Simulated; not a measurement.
# AgF (model cell, started as wurtzite): phonons and vibrational spectra, part 2 of 2

The cell of AgF (model cell, started as wurtzite) is at rest. What are its phonons? After the zone centre comes a 2×2×2 q mesh on a 12×12×8 k mesh.

DFT LDA, scalar-relativistic, plane waves, PAW.

So far. Step 2 (Modes at Γ): Before it was imposed, the acoustic sum rule was missed by 5.2e-5 eV/Å². Small misses are needed for a sound result but don't prove that mesh and cutoff are converged. The lowest optical mode is imaginary, 44.9i cm⁻¹, so the energy falls along it.

The structure was built from a prototype and need not be the compound's stable phase.

### 3. The dispersion

Stability and thermal properties need the whole zone. Linear response on a 2×2×2 q mesh gives force constants as far as a supercell of that size would.

Input file input.yaml:

```yaml
crystal:
  lattice:
    - [4.0138959602, 3.0438e-06, 0.0]
    - [-2.0069506161, 3.4761343478, 0.0]
    - [0.0, 0.0, 4.7092382587]
  atoms:
    - { symbol: Ag, position: [0.3333333333, 0.6666666667, -0.0625] }
    - { symbol: Ag, position: [0.6666666667, 0.3333333333, 0.4375] }
    - { symbol: F, position: [0.3333333333, 0.6666666667, 0.4375] }
    - { symbol: F, position: [0.6666666667, 0.3333333333, 0.9375] }
kpoints:
  mp_grid: { grid: [12, 12, 8] }
hamiltonian:
  xc: lda
scf:
  occupations: { method: methfessel_paxton, width: 0.15 }
output:
  eigenvalues: true
phonons:
  method: dfpt
  qmesh: [2, 2, 2]
  temperatures: { t_max: 1000, t_step: 50 }
  qpath:
    path:
      - [[0.0, 0.0, 0.0], [0.5, 0.0, 0.0], [0.33333333, 0.33333333, 0.0], [0.0, 0.0, 0.0], [0.0, 0.0, 0.5], [0.5, 0.0, 0.5], [0.33333333, 0.33333333, 0.5], [0.0, 0.0, 0.5]]
      - [[0.5, 0.0, 0.5], [0.5, 0.0, 0.0]]
      - [[0.33333333, 0.33333333, 0.5], [0.33333333, 0.33333333, 0.0]]
    npoints: 10
```

Run with:

```sh
> dft run input.yaml --threads 4 --pin off --max-ram 7168MiB --backend cpu --events-out ev --progress --plain --runs-dir out
```

Numbers of over 12 decimals in the logs are rounded to 6 here.

The program printed:

```text
Warning: phonons: the dynamical matrix that this run interpolates holds no multipole term above the dipole-dipole one, and a site of this crystal is no centre of inversion, so its interpolated transverse optical and acoustic branches and sound speeds can stay off near Gamma, and the density of states and the thermodynamics with them. What a run solves at a wave vector of phonons.qpoints, Gamma apart, where the deck admits one, is free of this, and under fd what a larger phonons.supercell samples
[...]
Crystal: 4 atoms, lattice volume = 65.707 Å³
Basis set: ecut = 420 eV, 1323 PW (Γ), exchange–correlation on 54×54×64 points (8 copies of the dense FFT grid, shifted against one another)
Bands: 32, of which v1, the nominal top of the filled ones, is band 26 counted from 1 (25 counted from 0)
Symmetry: 24 space group operations
k-points: 95 of 1152
[...]
SCF iter   1: F=—  HF=-16501.096640 eV  |F-HF|=—  |Δ(HF+E_count)|=         —  Δρ=2.15e-2  dr2=2.30e-1  ethr=1.77e-3  ⟨swp⟩=5.0  Hψ=10450  notcnv=0  defer=9
[...]
SCF iter   8: F=-16501.035346 eV  HF=-16501.035346 eV  |F-HF|=3.64e-12  |Δ(HF+E_count)|=  9.46e-11  S|Δr|=    0.00e0  Δρ=1.01e-7  dr2=3.79e-12  ethr=1.00e-12  ⟨swp⟩=8.0  Hψ=15277  notcnv=0
SCF 1 converged in 8 iterations: F = -16501.035346 eV  dr2 = 3.79e-12
[...]
iter 1 solved again at ethr=1.97e-8 eV; its pass at ethr=3.10e-3 eV (dr2=1.03e-5 eV) is discarded
SCF iter   1: F=—  HF=-16501.035351 eV  |F-HF|=—  |Δ(HF+E_count)|=         —  Δρ=2.23e-7  dr2=1.57e-11  ethr=1.97e-8  ⟨swp⟩=3.0  Hψ=18726  notcnv=0
eigensolver tolerance schedule: the retry pair's looser diagonalisation over-reported the residual by 653938.19 of it (diagonalisation noise at an unbounded share of the residual, at the tolerance the schedule requests for it); recorded, not acted on — ethr = c·dr2/N_el stays at c = 1.0e-1
[...]
SCF iter   2: F=—  HF=-16501.035346 eV  |F-HF|=—  |Δ(HF+E_count)|=   5.02e-6  S|Δr|=    0.00e0  Δρ=2.47e-7  dr2=2.29e-11  ethr=1.00e-12  ⟨swp⟩=3.0  Hψ=6376  notcnv=0
SCF iter   3: F=-16501.035346 eV  HF=-16501.035346 eV  |F-HF|=7.28e-12  |Δ(HF+E_count)|=  3.64e-12  S|Δr|=    0.00e0  Δρ=1.02e-7  dr2=1.82e-12  ethr=1.00e-12  ⟨swp⟩=2.0  Hψ=7763  notcnv=0
SCF 2 converged in 3 iterations: F = -16501.035346 eV  dr2 = 1.82e-12
phonons: the bands overlap, so this run is a metal and interpolates without the dipole-dipole term. If the crystal is really an insulator or semiconductor, its LO-TO splitting is missing
NSCF: frozen V_eff on 95 k-points
[...]
DFPT response loops at q = (0, 0, 0) (fractional): preconditioner auto → none (partly filled bands, converged f_vac=0.178); β = 0.50; Broyden in place of MSR1
[...]
SCF converged after 8 iterations
[...]
Free energy (F): -16501.035346 eV
[...]
Internal energy: -16501.038328 eV  (E = F + TS)
E sigma→0 (E₀):  -16501.036092 eV
Entropy (-TS):   0.002982 eV (0.745 meV/atom)
Fermi energy:    7.797698 eV
[...]
--- Band table (eV; the first three rows and the last of 95) ---
  k-point 0: bands = [... 22 lower, 7.1986, 7.2966, 7.2966, 7.3177, 7.3177, 13.4789, 15.0868, 18.7810, ... 2 higher]
  k-point 1: bands = [... 22 lower, 7.2990, 7.2990, 7.3179, 7.3179, 7.4733, 12.9597, 15.7493, 18.7273, ... 2 higher]
  k-point 2: bands = [... 22 lower, 7.3057, 7.3057, 7.3186, 7.3186, 8.2571, 12.1075, 17.0262, 18.5959, ... 2 higher]
  k-point 94: bands = [... 22 lower, 6.4975, 6.4975, 7.8073, 7.8073, 13.9699, 13.9699, 14.4751, 14.4751, ... 2 higher]
--- Phonons (Γ-DFPT): 4 representative perturbations + reference (Σ response iterations 13) ---
  ASR residual: 3.151e-5 → 0.000e0 eV/Å²; symmetrization residual: 8.024e-6 eV/Å²
  ASR residual per site (eV/Å²): 1.48e-5 1.48e-5 3.15e-5 3.15e-5
[...]
--- Phonons (arbitrary-q DFPT): 4 irreducible q on the 2×2×2 mesh ---
  q = [0.0000, 0.0000, 0.0000] (star 1, of the zone-centre solve; hermiticity 3.50e-6, symmetrization 9.18e-7): -44.94 -22.36 -22.36 -0.00 -0.00 0.00 192.44 192.44 224.59 224.59 239.77 281.37
  q = [0.0000, 0.0000, -0.5000] (star 1, 4 solved perturbations in 930 linear systems a pass and spin channel, the states on 370 of 1152 k-point pairs; hermiticity 2.32e-6, symmetrization 1.20e-7): -27.30 -27.30 -27.30 -27.30 119.75 119.75 205.98 205.98 205.98 205.98 231.36 231.36
[...]
sum rule: each row above includes the acoustic sum rule's correction from the zone centre's row sums; it moved no ω² by more than (0.67 cm⁻¹)²
  mesh force constants: q→R imaginary residual 3.35e-17; ASR residual 3.151e-5 → 0.000e0 eV/Å²; symmetrization residual 3.553e-15 eV/Å²
  interpolated dispersion: 93 rows × 12 modes
  density of states and harmonic sums: on the 18×18×14 q-mesh, interpolated from the force constants of a 2×2×2 supercell (no non-analytic term)
  largest difference from the sums on the solved wave vectors: F 1.56e-1 eV, S 1.98e-4 and C_V 4.20e-5 eV/K
  zero-point energy: 0.098598 eV/cell   skipped modes (ω ≤ 0): 901, of them read as no rigid motion or as one in doubt: 898 (3.014e0 modes/cell left out, lowest -45.31 cm⁻¹)   left out of the sums: 2.51e-1 of the cell's modes: C_V's classical limit lies that fraction below 3 k_B per atom; for a crystal, a wire or a layer, F and S can be off by more, and a phonons.interpolated_qmesh denser along its periods is the remedy for the sampling
```

Run time: 10 min. Hardware: 4 threads of Arm Neoverse N1, shared host; peak memory 1.8 GiB; 39 min of CPU time.

This step gave:

| Item | Value |
| --- | --- |
| sum-rule residual before enforcement | 3.15e-5 eV/Å² |
| lowest frequency on the path | -45.30 cm⁻¹ |
| highest frequency on the path or at a solved wavevector | 281.6 cm⁻¹ |
| lowest mode on the q mesh (acoustic modes at Γ apart) | -44.94 cm⁻¹ |

Frequencies (cm⁻¹) solved at each irreducible wavevector; negative means imaginary. Frequencies by wavevector, by row:

```
q in reciprocal lattice units  star  mode 1  mode 2  mode 3  mode 4  mode 10  mode 11  mode 12
                        0 0 0     1   -44.9   -22.4   -22.4       0    224.6    239.8    281.4
                     0 0 -0.5     1   -27.3   -27.3   -27.3   -27.3      206    231.4    231.4
                     0 -0.5 0     3   -43.5   -37.9   -30.1   -25.5    250.4    250.9    264.4
                  0 -0.5 -0.5     3   -35.8   -35.8    59.5    59.5    235.7    281.2    281.2
```

Interpolated from a 2×2×2 q mesh, rough between the solved points. The phonon branches at the labelled points (cm⁻¹):

```
    point  branch 1  branch 2  branch 3  branch 4  branch 9  branch 10  branch 11  branch 12
        Γ       -45       -22       -22         0       225        225        240        281
  halfway       -45       -29       -25       -17       234        238        243        275
        M       -44       -38       -30       -26       244        250        251        264
  halfway       -43       -39       -23        10       238        252        258        262
        K       -42       -42       -20        32       238        257        257        262
  halfway       -45       -28       -21       -20       234        244        245        273
        Γ       -45       -22       -22         0       225        225        240        281
  halfway       -26       -26       -18       -18       219        219        236        261
        A       -27       -27       -27       -27       206        206        231        231
  halfway       -33       -33        41        41       221        221        262        262
        L       -36       -36        60        60       236        236        281        281
  halfway       -26       -26        57        57       242        242        280        280
        H       -11       -11        53        53       249        249        279        279
  halfway       -30       -30        44        44       227        227        266        266
        A       -27       -27       -27       -27       206        206        231        231
jump to L       -36       -36        60        60       236        236        281        281
  halfway       -34       -31       -30        24       226        246        273        279
        M       -44       -38       -30       -26       244        250        251        264
jump to H       -11       -11        53        53       249        249        279        279
  halfway       -29       -29       -20        24       241        258        274        274
        K       -42       -42       -20        32       238        257        257        262
```

Tetrahedra on a 18×18×14 mesh, mean over bins of 5 cm-1. Interpolated from a 2×2×2 q mesh, rough between the solved points. The phonon density of states by wavenumber; read off at these points:

```
wavenumber (cm⁻¹)  phonon density of states (1/cm⁻¹/cell)
              -48                                  3.7e-4
              -38                                  0.0517
              -28                                   0.155
              -22                                   0.114
              -12                                  0.0270
               -2                                  0.0127
                8                                  0.0113
               22                                  0.0169
               32                                  0.0142
               42                                  0.0171
               52                                  0.0214
               68                                  0.0248
               78                                  0.0283
               88                                  0.0457
               92                                  0.0655
              102                                  0.0349
              112                                  0.0219
              122                                 0.00297
              132                                  0.0188
              148                                  0.0127
              158                                  0.0135
              168                                  0.0144
              182                                  0.0170
              192                                  0.0257
              202                                  0.0317
              212                                  0.0414
              228                                  0.0708
              232                                  0.0715
              238                                  0.0686
              248                                  0.0612
              258                                  0.0446
              272                                  0.0983
              282                                 0.00797
```

Phonopy on the run's constants, 17x17x13 mesh, Gaussian sigma 2.5 cm-1. Interpolated from a 2×2×2 q mesh, rough between the solved points. Partial phonon density of states against wavenumber; read off at these points; values in 1/cm⁻¹/cell:

```
wavenumber (cm⁻¹)       Ag        F
            -50.0  0.00142   3.4e-4
            -40.0   0.0334  0.00816
            -30.0    0.123   0.0256
            -28.5    0.128   0.0262
            -20.0   0.0745   0.0151
            -10.0   0.0132  0.00260
              0.0  0.00200   4.4e-4
             10.0  0.00824  0.00230
             20.0   0.0171  0.00586
             30.0  0.00927  0.00220
             40.0   0.0136  0.00518
             50.0   0.0130  0.00474
             60.0   0.0171  0.00623
             70.0   0.0219  0.00462
             80.0   0.0280  0.00619
             90.0   0.0479  0.00659
             94.3   0.0589  0.00529
            100.0   0.0360  0.00454
            110.0   0.0201  0.00475
            120.0   0.0141  0.00211
            130.0   0.0103  0.00113
            140.0  0.00907  0.00538
            150.0  0.00507  0.00556
            160.0  0.00632   0.0104
            170.0  0.00381  0.00786
            180.0  0.00578   0.0159
            190.0  0.00371   0.0128
            200.0  0.00693   0.0315
            210.0  0.00521   0.0271
            220.0  0.00876   0.0521
            230.0  0.00952   0.0603
            232.8  0.00977   0.0636
            240.0  0.00904   0.0571
            250.0  0.00778   0.0510
            260.0  0.00395   0.0373
            270.0  0.00660   0.0714
            273.0  0.00692   0.0858
            280.0  0.00181   0.0491
            290.0        0   3.1e-5
```

Symmetry leaves 4 wavevectors to solve. The lowest mode among them, the acoustic zeros apart, lies at Γ and is imaginary, 44.9i cm⁻¹, so the energy falls along it.

### 4. Another isotope

An isotope changes the mass and not the force constants, so no new electronic calculation is needed; the shifts show which modes move this element.

The same force constants with the mass of Ag changed from 107.868 to 108.905 u (phonopy, no LO-TO term). Both lists are sorted by frequency; levels can cross, so a row need not hold one and the same mode. Modes under 3 cm⁻¹ are left out. Isotope shifts, by row, the first 40 of 45 rows:

```
          q  rank  natural mass (cm⁻¹)  changed mass (cm⁻¹)
      0 0 0     1               -44.94               -44.77
      0 0 0     2               -22.36               -22.27
      0 0 0     3               -22.36               -22.27
      0 0 0     7                192.4                192.3
      0 0 0     8                192.4                192.3
      0 0 0     9                224.6                224.4
      0 0 0    10                224.6                224.4
      0 0 0    11                239.8                239.6
      0 0 0    12                281.4                281.1
   0 0 -0.5     1                -27.3               -27.19
   0 0 -0.5     2                -27.3               -27.19
   0 0 -0.5     3                -27.3               -27.19
   0 0 -0.5     4                -27.3               -27.19
   0 0 -0.5     5                119.8                119.2
   0 0 -0.5     6                119.8                119.2
   0 0 -0.5     7                  206                205.8
   0 0 -0.5     8                  206                205.8
   0 0 -0.5     9                  206                205.8
   0 0 -0.5    10                  206                205.8
   0 0 -0.5    11                231.4                231.4
   0 0 -0.5    12                231.4                231.4
   0 -0.5 0     1               -43.53               -43.36
   0 -0.5 0     2               -37.85                -37.7
   0 -0.5 0     3               -30.09               -29.97
   0 -0.5 0     4               -25.53               -25.42
   0 -0.5 0     5                94.62                94.18
   0 -0.5 0     6                95.11                94.67
   0 -0.5 0     7                222.7                222.5
   0 -0.5 0     8                233.8                233.7
   0 -0.5 0     9                244.2                244.2
   0 -0.5 0    10                250.4                250.2
   0 -0.5 0    11                250.9                250.8
   0 -0.5 0    12                264.4                264.2
0 -0.5 -0.5     1               -35.77               -35.62
0 -0.5 -0.5     2               -35.77               -35.62
0 -0.5 -0.5     3                59.54                59.38
0 -0.5 -0.5     4                59.54                59.38
0 -0.5 -0.5     5                 95.5                95.27
0 -0.5 -0.5     6                 95.5                95.27
0 -0.5 -0.5     7                131.5                130.9
```

A mode of this element alone would shift by -0.48 %. The highest zone-centre frequency without the field goes from 281.4 to 281.1 cm⁻¹ (-0.1 %).

### 5. What came out

```yaml
space_group_within_0p01_a: P6_3/mmc
volume_per_atom: 16.4 Å³
electronic_character: no gap on this mesh
highest_optical_mode_at_the_zone_centre_no_lo_to_term: 281 cm⁻¹
lowest_optical_zone_centre_mode: -44.9 cm⁻¹
lowest_mode_on_the_q_mesh_acoustic_modes_at_gamma_apart: -44.9 cm⁻¹
highest_frequency_on_the_path_or_at_a_solved_wavevector: 282 cm⁻¹
imaginary_modes_on_the_2x2x2_q_mesh: yes
```

In words: Modes are clearly imaginary (beyond 10i cm⁻¹) at 4 of the 4 irreducible wavevectors, most at Γ (44.9i cm⁻¹), so this structure is not a minimum of the energy. The optical modes at Γ span -45 to 281 cm⁻¹ (negative means imaginary). The highest mode in this list at Γ, 281.4 cm⁻¹, is mostly motion of F (81 % of the kinetic energy). The q mesh stands for a supercell only 8.0 Å across, so branches between the solved wavevectors are rough. The relaxed cell left the space group of the starting entry, even within 0.1 Å, so it may not be the phase that the entry, or a measurement on it, describes. With no gap, or one that is small against the smearing, the frequencies hang on the k mesh and the smearing, most of all near Kohn anomalies. A semilocal functional can close a gap that the real compound would have, so the metallic treatment may be an artefact of the level. The starting cell was built on a prototype and not taken from a measurement, so the phase need not exist. These are harmonic frequencies at zero temperature: anharmonic shifts, linewidths and thermal expansion are left out.

[Logs are printed without paths, hosts, clocks, repeated set-up lines and the standing remarks that a program may print on its own settings, such as how far it seeks lower states.]

[Hosts, paths, dates, database ids (printed as entryN), source tags and the programs' standing remarks are cut or masked in the printed files.]
